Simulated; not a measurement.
Computed results, one entry a study.

```json
{"subject": "Simulated STM of Fe(110)-(rectangular two-atom cell)-Tl, longbridge site", "lattice_ang": [[4.0588, 0.0, 0.0], [0.0, 2.87, 0.0], [0.0, 0.0, 25.5214]], "atoms": [["Fe", 0.0, 0.0, 0.3331], ["Fe", 0.5, 0.5, 0.3331], ["Fe", 0.0, 0.5, 0.4126], ["Fe", 0.5, 0.0, 0.4126], ["Fe", 0.0, 0.0, 0.4897], ["Fe", 0.5, 0.5, 0.4905], ["Fe", 0.0, 0.5, 0.5651], ["Fe", 0.5, 0.0, 0.568], ["Tl", 0.0, 0.0, 0.6618]], "method": "plane-wave DFT, PBE-D3(BJ), built-in PAW; Tersoff-Hamann images (and 3 further levels or steps)", "program": "unnamed code", "settings_of_one_run": "cutoff 420 eV, 16×20×1 k-mesh, Fermi-Dirac occupations, smearing width 0.05 eV, collinear spin, surface Fe(110)-(rectangular two-atom cell)-Tl, longbridge site, biases (-0.05, -0.4, -1.2, 0.05, 0.4, 1.2) V, heights (3.5) Å, PAW set soft 2, starting moments 2.5 2.5 2.5 2.5 2.5 2.5 2.5 2.5 0 μB", "cost": "6 runs, 30 min in all on 4 threads of Arm Neoverse V1, shared host (the runs of this entry)", "notes": "The run is spin-polarised, with a total moment of 19.55 μB a cell (absolute 20.60). The program’s warnings: moment headroom below auto and xc potential rough in thin density. Windows of 0.1 eV or less hold few states of the mesh, so their images are sensitive to sampling. The in-plane cell was held at the value typed in, not relaxed. Spin-orbit coupling is left out, which matters for the bands of elements this heavy.", "results": {"work_function": "4.28 eV", "filled_states_sample_bias_minus_0p05_v_setpoint_the_mean_density_at_3p5_a": "corrugation 0.24 Å, highest over Tl", "filled_states_sample_bias_minus_0p4_v_setpoint_the_mean_density_at_3p5_a": "corrugation 0.31 Å, highest over Tl", "filled_states_sample_bias_minus_1p2_v_setpoint_the_mean_density_at_3p5_a": "corrugation 0.35 Å, highest over Tl", "empty_states_sample_bias_plus_0p05_v_setpoint_the_mean_density_at_3p5_a": "corrugation 0.17 Å, highest over Tl", "empty_states_sample_bias_plus_0p4_v_setpoint_the_mean_density_at_3p5_a": "corrugation 0.26 Å, highest over Tl", "empty_states_sample_bias_plus_1p2_v_setpoint_the_mean_density_at_3p5_a": "corrugation 0.31 Å, highest over Tl"}}
```

[Logs are printed without paths, hosts, clocks, repeated set-up lines and the standing remarks that a program may print on its own settings, such as how far it seeks lower states.]

[Hosts, paths, dates, database ids (printed as entryN), source tags and the programs' standing remarks are cut or masked in the printed files.]
